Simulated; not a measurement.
```json
{"subject": "GaAs2Pb: relaxing a made-up structure", "lattice_ang": [[4.2188, 0.0, 0.0], [-0.0, 4.2188, 0.0], [0.0, 0.0, 6.3814]], "atoms": [["Pb", 1.0, 1.0, 0.5], ["As", 1.0, 0.5, 0.2084], ["As", 0.5, 0.0, 0.7916], ["Ga", 0.5, 0.5, 1.0]], "method": "DFT, r2SCAN, plane-wave PAW, files of the set soft_1, scalar-relativistic, no spin, cell and ions relaxed at zero pressure; PAW set soft_1 (and 1 further level or step)", "program": "unnamed code", "settings_of_one_run": "cutoff 500 eV, 6×6×5 k-mesh, Fermi-Dirac occupations, smearing width 0.05 eV, PAW set soft 1", "cost": "2 runs, 70 s in all on 4 threads of Arm Neoverse V1, shared host (the runs of this entry)", "notes": "Bands cross the Fermi level, so it is a metal or semimetal at this level. The electron count is odd, which forces that without spin polarisation or a larger cell. Spin-orbit coupling is left out, which can matter for elements this heavy.", "results": {"space_group_relaxed": "P-4m2", "conventional_cell": "a = 4.219, b = 4.219, c = 6.381 Å; α = 90.0°, β = 90.0°, γ = 90.0°", "volume_per_atom": "28.39 Å³ (guess 29.46)"}}
```

```json
{"subject": "A hypothetical structure for GaAs2Pb", "lattice_ang": [[2.0815, 1.2018, 7.5549], [-2.0815, 1.2018, 7.5549], [-0.0, -2.4035, 7.5549]], "atoms": [["Pb", 0.0018, 0.0018, 0.0018], ["As", 0.6097, 0.6097, 0.6097], ["As", 0.1356, 0.1356, 0.1356], ["Ga", 0.501, 0.501, 0.501]], "method": "DFT, r2SCAN, plane-wave PAW, files of the set soft_1, scalar-relativistic, no spin, cell and ions relaxed at zero pressure; PAW set soft_1 (and 1 further level or step)", "program": "unnamed code", "settings_of_one_run": "cutoff 500 eV, 7×7×7 k-mesh, Fermi-Dirac occupations, smearing width 0.05 eV, PAW set soft 1", "cost": "2 runs, 2.3 min in all on 4 threads of Arm Neoverse V1, shared host (the runs of this entry)", "notes": "Bands cross the Fermi level, so it is a metal or semimetal at this level. The electron count is odd, which forces that without spin polarisation or a larger cell. Spin-orbit coupling is left out, which can matter for elements this heavy.", "results": {"space_group_relaxed": "R3m", "conventional_cell": "a = 4.163, b = 4.163, c = 22.665 Å; α = 90.0°, β = 90.0°, γ = 120.0°", "volume_per_atom": "28.35 Å³ (guess 29.72)"}}
```

[Logs are printed without paths, hosts, clocks, repeated set-up lines and the standing remarks that a program may print on its own settings, such as how far it seeks lower states.]

[Hosts, paths, dates, database ids (printed as entryN), source tags and the programs' standing remarks are cut or masked in the printed files.]
